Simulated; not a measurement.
# SnH5CBr3N2 (CH(NH2)2SnBr3): a band-gap study from PBE to G0W0 at the band limit

The study climbs from cheap functionals to G0W0 on SnH5CBr3N2 (CH(NH2)2SnBr3) and then asks what each convergence step is worth.

Program: an electronic-structure code. Level of theory: density functionals, hybrids, G0W0, plane waves, PAW. Results are calculated unless marked as measured.

Most raw output is cut from this account.

The structure was built from a prototype and need not be the compound's stable phase.

In doubt: masses and optical values from hybrid runs of this build are listed as unsure (step 7), which bears on the screening that GW takes from such a start.

### Step 1. The starting structure

The cell holds 12 atoms: 1 C, 5 H, 2 N, 1 Sn and 3 Br. Its edges and angles: a = 5.985 Å, b = 5.977 Å, c = 5.986 Å, α = 90.4°, β = 80.6°, γ = 89.7°.

The structure was relaxed with PBE-D3(BJ). The runs that relaxed it are not among those shown. The default PAW set here is soft_2. Its files were made with PBE.

### Step 2. PBE bands

The cheap functional maps the bands first; the places of the edges decide which points the dearer methods must see.

This step: DFT, PBE, plane waves, PAW.

File input.yaml:

```yaml
crystal:
  lattice:
    - [5.9650402997, 0.0139485565, 0.4905424432]
    - [0.0139485565, 5.9770895952, -0.0193469738]
    - [0.4905424432, -0.0193469738, 5.9655557176]
  atoms:
    - { symbol: C, position: [-0.0224595485, 0.9395827893, 0.0243059134] }
    - { symbol: H, position: [-0.0794076576, 0.7749073919, 0.086559174] }
    - { symbol: "N", position: [0.8798313547, 0.0279401068, 0.8647150535] }
    - { symbol: "N", position: [0.138742556, 0.0349695132, 0.1145529407] }
    - { symbol: H, position: [0.7573282442, 0.9427134544, -0.1998994836] }
    - { symbol: H, position: [0.2094024073, 0.9552630306, 0.2365187075] }
    - { symbol: H, position: [0.9273978723, 0.1788159711, 0.7913101401] }
    - { symbol: H, position: [0.207232286, 0.1868091371, 1.0627159899] }
    - { symbol: Sn, position: [0.4927506775, 0.4988571491, 0.5053532406] }
    - { symbol: Br, position: [0.4646301024, 0.5073658856, -0.0255486707] }
    - { symbol: Br, position: [0.4985847295, -0.03278435, 0.498851885] }
    - { symbol: Br, position: [0.0248636346, 0.5004252111, 0.5377023858] }
kpoints:
  mp_grid: { grid: [4, 4, 4] }
  band_path:
    path:
      - [[0.0, 0.0, 0.0], [0.5, 0.0, 0.0], [0.5, 0.5, 0.0], [0.0, 0.0, 0.0], [0.5, 0.5, 0.5], [0.5, 0.0, 0.0]]
      - [[0.5, 0.5, 0.0], [0.5, 0.5, 0.5]]
    npoints: 10
hamiltonian:
  xc: pbe
scf:
  occupations: { method: fermi_dirac, width: 0.02 }
  n_extra_bands: 8
output:
  eigenvalues: true
  write_density: true
  write_potential: true
  elf: true
  volumetric_format: npy
```

Run with:

```bash
$ dft run input.yaml --threads 3 --pin off --max-ram 92160MiB --backend cuda --events-out ev --progress --plain --runs-dir out --devices 1 --max-vram 13GiB  # rebuilt from the run's record
```

Elapsed: 11 s, on 1 × NVIDIA H100 80GB HBM3 (shared by 6 runs) with 3 threads of AMD EPYC 7R13 (Zen 3), shared host; peak memory 1.1 GiB.

Numbers from this step:

- filled bands: 27
- gap: 1.412 eV
- valence top at: R
- conduction bottom at: R
- least direct gap: 1.412 eV

The gap is direct, at (0.500, 0.500, 0.500).

Electronic bands along the path, in eV, zero at the top of the highest nominally filled band:

```
    point  band 24  band 25  band 26  band 27  band 28  band 29  band 30  band 31
        Γ    -2.08    -2.04    -2.01    -1.63     2.84     3.79     4.72     5.30
  halfway    -2.14    -2.06    -1.97    -1.65     2.86     3.54     4.28     4.89
        X    -2.17    -2.06    -1.94    -1.34     2.27     2.87     4.58     4.92
  halfway    -2.16    -2.01    -1.88    -1.10     2.07     2.90     3.41     4.47
        M    -2.23    -2.03    -1.71    -0.49     1.83     1.92     2.94     4.36
  halfway    -2.19    -1.98    -1.93    -1.49     2.88     3.37     3.54     4.45
        Γ    -2.08    -2.04    -2.01    -1.63     2.84     3.79     4.72     5.30
  halfway    -2.11    -1.96    -1.84    -1.24     2.82     2.90     3.32     3.81
        R    -1.81    -1.69    -1.63     0.00     1.41     1.61     1.80     2.86
  halfway    -1.97    -1.88    -1.73    -0.95     1.90     2.86     3.13     3.46
        X    -2.17    -2.06    -1.94    -1.34     2.27     2.87     4.58     4.92
jump to M    -2.23    -2.03    -1.71    -0.49     1.83     1.92     2.94     4.36
  halfway    -1.97    -1.80    -1.71    -0.36     1.63     1.74     2.86     3.24
        R    -1.81    -1.69    -1.63     0.00     1.41     1.61     1.80     2.86
```

ELF in the ac plane at fractional y = 0.940, with atoms of C and H and Br within 0.2 Å of it. It is the smooth field of the valence electrons, not physical close to the nuclei.

Ten even steps from '_' (0.03 × 1e-1) to '@' (9.87 × 1e-1), each cell a mean:
```
==++****++::__________::==++++####
##++--::..__________..++%%%%****%%
##==..______________..**@@@@%%##%%
##==______..::==--::__--@@@@@@%%%%
++::____..==**####**--..==%%##****
::______==##%%%%%%%%##==....::::::
______..++%%%%%%**%%%%##--________
______::**%%%%==__--%%%%**::______
______..++%%%%==____**%%##==..____
________::##%%##==++%%%%##==..____
__..::::..--##%%%%%%%%%%##::______
..==##%%++..--##%%%%%%##==________
::++@@@@@@==__--++****--..____....
==++%%@@@@**..__..::..______::====
******%%%%++..____________::==**++
==########++..____________::++++::
..##%%%%##==..__________..--++++..
```
Columns run along a (6.0 Å), rows up along c (6.0 Å). Atoms in or near the plane, at fractional coordinates: C at (0.98, 0.02), H at (0.76, 0.80), H at (0.21, 0.24), Br at (0.50, 0.50).

Valence density in the ac plane at fractional y = 0.940, with atoms of C and H and Br within 0.2 Å of it. It is the smooth field of the valence electrons, not physical close to the nuclei.

Ten even steps from '_' (0.0 e/Å³) to '@' (1.9 e/Å³), each cell a mean:
```
##==::..__________________::++%%@@
==::____________________::++%%@@%%
::..____________________==%%@@@@**
..______________________--##**++--
______________....______..........
____________..----::..____________
__________..--++++++--..__________
__________::==++--==++::__________
__________..==++::--++--..________
__________..--++++++++--..________
____________..--====--..__________
____......____....::..____________
__..--**--________________________
::--**%%==..__________________....
++##%%##--..________________..--==
@@@@%%**::__________________::++%%
@@##++--..________________..--##@@
```
Columns run along a (6.0 Å), rows up along c (6.0 Å). Atoms in or near the plane, at fractional coordinates: C at (0.98, 0.02), H at (0.76, 0.80), H at (0.21, 0.24), Br at (0.50, 0.50).

### Step 3. PBE+SOC

Spin-orbit coupling can split or shift the edges; a non-collinear run measures by how much.

This step: DFT, PBE with spin-orbit coupling, plane waves, PAW.

Changes to input.yaml since step 2:

```diff
@@ -21,6 +21,4 @@
   band_path:
-    path:
-      - [[0.0, 0.0, 0.0], [0.5, 0.0, 0.0], [0.5, 0.5, 0.0], [0.0, 0.0, 0.0], [0.5, 0.5, 0.5], [0.5, 0.0, 0.0]]
-      - [[0.5, 0.5, 0.0], [0.5, 0.5, 0.5]]
-    npoints: 10
+    path: [[0.0, 0.0, 0.0], [0.5, 0.0, 0.0], [0.5, 0.5, 0.0], [0.5, 0.5, 0.5]]
+    npoints: 1
 hamiltonian:
@@ -28,4 +26,7 @@
 scf:
-  occupations: { method: fermi_dirac, width: 0.02 }
-  n_extra_bands: 8
+  occupations: { method: fixed }
+  n_extra_bands: 16
+magnetization:
+  noncollinear: true
+  spin_orbit: true
 output:
```

Wall time 6.8 s (1 × NVIDIA H100 80GB HBM3 (shared by 6 runs) with 3 threads); peak memory 1.4 GiB.

Numbers from this step:

```
gap                  : 1.285 eV
valence top at       : R
conduction bottom at : R
least direct gap     : 1.285 eV
```

The gap stands −0.13 eV against PBE.

### Step 4. HSE06

HSE06 mixes in a quarter of exact exchange at short range. Exchange couples all pairs of k points, which makes a full band path dear, so levels are read on the mesh and at chosen points.

This step: DFT, HSE06, plane waves, PAW.

Changes to input.yaml since step 3:

```diff
@@ -24,14 +24,7 @@
 hamiltonian:
-  xc: pbe
+  xc: hse06
 scf:
   occupations: { method: fixed }
-  n_extra_bands: 16
-magnetization:
-  noncollinear: true
-  spin_orbit: true
+  n_extra_bands: 8
 output:
   eigenvalues: true
-  write_density: true
-  write_potential: true
-  elf: true
-  volumetric_format: npy
```

It took 45 s on 1 × NVIDIA H100 80GB HBM3 (shared by 6 runs) with 3 threads; peak memory 1.8 GiB.

Numbers from this step:

| Item | Value |
| --- | --- |
| gap | 1.957 eV |
| valence top at | R |
| conduction bottom at | R |
| least direct gap | 1.957 eV |

The gap stands +0.55 eV against PBE.

### Step 5. G0W0, 4×4×4 mesh, 222 empty bands, screening to 60 eV

G0W0 replaces the xc potential by the self-energy, built once from these orbitals. Only a window of levels is corrected, while the sums run over the empty bands that the input names.

This step: G0W0 on PBE, plane waves, PAW.

Changes to input.yaml since step 4:

```diff
@@ -20,11 +20,11 @@
   mp_grid: { grid: [4, 4, 4] }
-  band_path:
-    path: [[0.0, 0.0, 0.0], [0.5, 0.0, 0.0], [0.5, 0.5, 0.0], [0.5, 0.5, 0.5]]
-    npoints: 1
 hamiltonian:
-  xc: hse06
+  xc: pbe
 scf:
   occupations: { method: fixed }
-  n_extra_bands: 8
-output:
-  eigenvalues: true
+gw:
+  n_empty_bands: 222
+  ecut_chi: 60
+  qp_bands: [v4, c4]
+  qp_kpoints: band_edges
+  screening: { model: contour_deformation }
```

Elapsed: 64 s, on 1 × NVIDIA H100 80GB HBM3 (shared by 6 runs) with 3 threads; peak memory 2.1 GiB; 2 min of CPU time.

This step gave:

* bands summed: 249
* RPA ε∞ on this mesh (eigenvalues): 4.561, 5.801, 6.090
* plane waves in the screening matrix: 223
* G0W0 gap on the mesh: 2.222 eV
* k of the valence top: -0.5, -0.5, -0.5
* k of the conduction bottom: -0.5, -0.5, -0.5
* starting gap on the mesh: 1.412 eV
* least direct G0W0 gap on the computed points: 2.222 eV

The gap on the mesh goes from 1.41 eV to 2.22 eV, a correction of +0.81 eV. Between the two edge states, bare exchange in place of the xc potential would open the gap by 4.77 eV, and correlation takes back 3.96 eV.

### Step 6. G0W0, 4×4×4 mesh, 881 empty bands, screening to 150 eV

Bands and screening cutoff are moved together, since each hides the error of the other.

Changes to input.yaml since step 5:

```diff
@@ -25,4 +25,4 @@
 gw:
-  n_empty_bands: 222
-  ecut_chi: 60
+  n_empty_bands: 881
+  ecut_chi: 150.0
   qp_bands: [v4, c4]
```

Elapsed: 6.7 min, on 1 × NVIDIA H100 80GB HBM3 (shared by 6 runs) with 3 threads; peak memory 9 GiB.

This step gave:

```yaml
bands_summed: 908
rpa_eps_infinity_on_this_mesh_eigenvalues: 4.542, 5.764, 6.053
plane_waves_in_the_screening_matrix: 873
q_points_in_the_mesh: 64
g0w0_gap_on_the_mesh: 2.413 eV
k_of_the_valence_top: -0.5, -0.5, -0.5
k_of_the_conduction_bottom: -0.5, -0.5, -0.5
starting_gap_on_the_mesh: 1.412 eV
z_at_the_valence_top: 0.7634
z_at_the_conduction_bottom: 0.7770
least_direct_g0w0_gap_on_the_computed_points: 2.413 eV
```

Against the run with 4×4×4 mesh, 222 empty bands, screening to 60 eV, the gap moves by +0.19 eV.

Limits: finite bands, cutoff and mesh; no spin-orbit coupling. v1 is the top filled band, c1 the lowest empty one. The levels before and after the correction (eV, zero at the valence-band top of each column):

```
           conduction bottom  valence top
Kohn-Sham               1.41         0.00
     G0W0               2.41         0.00
```

```
                         level  occupation  energy (eV)
Kohn-Sham  (-0.5 -0.5 -0.5) v4           2       -1.809
Kohn-Sham  (-0.5 -0.5 -0.5) v3           2       -1.687
Kohn-Sham  (-0.5 -0.5 -0.5) v2           2       -1.627
Kohn-Sham  (-0.5 -0.5 -0.5) v1           2        0.000
Kohn-Sham  (-0.5 -0.5 -0.5) c1           0        1.412
Kohn-Sham  (-0.5 -0.5 -0.5) c2           0        1.613
Kohn-Sham  (-0.5 -0.5 -0.5) c3           0        1.805
Kohn-Sham  (-0.5 -0.5 -0.5) c4           0        2.864
     G0W0  (-0.5 -0.5 -0.5) v4           2       -2.223
     G0W0  (-0.5 -0.5 -0.5) v3           2       -2.116
     G0W0  (-0.5 -0.5 -0.5) v2           2       -2.031
     G0W0  (-0.5 -0.5 -0.5) v1           2        0.000
     G0W0  (-0.5 -0.5 -0.5) c1           0        2.413
     G0W0  (-0.5 -0.5 -0.5) c2           0        2.622
     G0W0  (-0.5 -0.5 -0.5) c3           0        2.826
     G0W0  (-0.5 -0.5 -0.5) c4           0        4.974
```

The parts of the quasiparticle energy at the two band edges (eV; QP = start + Σx + Σc − Vxc):

```
      run               edge  start      Σx     Σc     Vxc     Z    QP
249 bands        valence top   2.84  -16.61   0.84  -15.45  0.77  2.52
249 bands  conduction bottom   4.25   -7.75  -3.12  -11.36  0.78  4.74
908 bands        valence top   2.84  -16.61   0.37  -15.45  0.76  2.06
908 bands  conduction bottom   4.25   -7.75  -3.39  -11.36  0.78  4.47
```

### Step 7. G0W0@HSE06, 4×4×4 mesh, 409 empty bands, screening to 90 eV

The same correction from a different start measures what one shot leaves open. Bands and cutoff are not those of the step before, so part of the change comes from them.

This step: G0W0 on HSE06, plane waves, PAW.

Changes to input.yaml since step 6:

```diff
@@ -21,3 +21,3 @@
 hamiltonian:
-  xc: pbe
+  xc: hse06
 scf:
@@ -25,4 +25,4 @@
 gw:
-  n_empty_bands: 881
-  ecut_chi: 150.0
+  n_empty_bands: 409
+  ecut_chi: 90
   qp_bands: [v4, c4]
```

Wall time 3.9 min (1 × NVIDIA H100 80GB HBM3 (shared by 6 runs) with 3 threads); peak memory 4.1 GiB; 5.5 min of CPU time.

This step gave:

- bands summed: 436
- RPA ε∞ on this mesh (eigenvalues): 3.615, 4.452, 4.495
- plane waves in the screening matrix: 415
- G0W0 gap on the mesh: 2.660 eV
- k of the valence top: -0.5, -0.5, -0.5
- k of the conduction bottom: -0.5, -0.5, -0.5
- starting gap on the mesh: 1.957 eV
- least direct G0W0 gap on the computed points: 2.660 eV

Against the run with 4×4×4 mesh, 881 empty bands, screening to 150 eV on PBE, the gap moves by +0.25 eV, while the start moved by +0.55 eV.

### Step 8. The ladder

Times are wall times on 1 × NVIDIA H100 80GB HBM3 (shared by 6 runs) with 3 threads of AMD EPYC 7R13 (Zen 3), shared host, good to a factor of about two. G0W0 rows are gaps on the mesh, lowered by the amount that the mesh misses the start's edges, a rough step that assumes the same correction there.

```
                       level  gap (eV)  least direct gap (eV)     time
                         PBE      1.41                   1.41     11 s
                     PBE+SOC      1.28                   1.28    6.8 s
                       HSE06      1.96                   1.96     45 s
  G0W0@PBE (222 empty bands)      2.22                      -     64 s
  G0W0@PBE (881 empty bands)      2.41                      -  6.7 min
G0W0@HSE06 (409 empty bands)      2.66                      -  3.9 min
```

### Step 9. Adding up the best estimate

```
                                                                   term      eV  running total (eV)
                                             G0W0 on the mesh, top rung   2.413               2.413
to the limit, by a line in one over the bands through the two top rungs  +0.072               2.485
                                            spin-orbit change, from PBE  −0.127               2.358
```

### Step 10. Summary of results

| Item | Value |
| --- | --- |
| PBE gap | 1.41 eV, direct |
| HSE06 | 1.96 eV |
| G0W0, top rung on the mesh | 2.41 eV |
| best estimate, G0W0@PBE with spin-orbit change | 2.36 eV |
| GW settings of the top rung | 4×4×4 mesh, 881 empty bands, screening to 150 eV |
| known limits | one-shot GW, static lattice; one k mesh, untested |

What this shows: The best estimate for G0W0@PBE is 2.36 eV, direct on the mesh, against 1.28 eV at the start (both with spin-orbit coupling). The limit rests on the two highest rungs, unchecked by another pair. Among the functionals HSE06 comes nearest: −0.53 eV from the estimate without its spin-orbit term (2.49 eV). All runs took 13 min, 92 % of it in G0W0.

[Paths, hosts, dates, memory and timing lines, banners, echoed tables and standing remarks are left out of the program output.]

[Logs are printed without paths, hosts, clocks, repeated set-up lines and the standing remarks that a program may print on its own settings, such as how far it seeks lower states.]

[Runs of the session that timed out or met a known fault of the program may be left out.]

[Cells called generated may have been cut or substituted from an entry of the Crystallography Open Database or the Materials Project.]

[Hosts, paths, dates, database ids (printed as entryN), source tags and the programs' standing remarks are cut or masked in the printed files.]
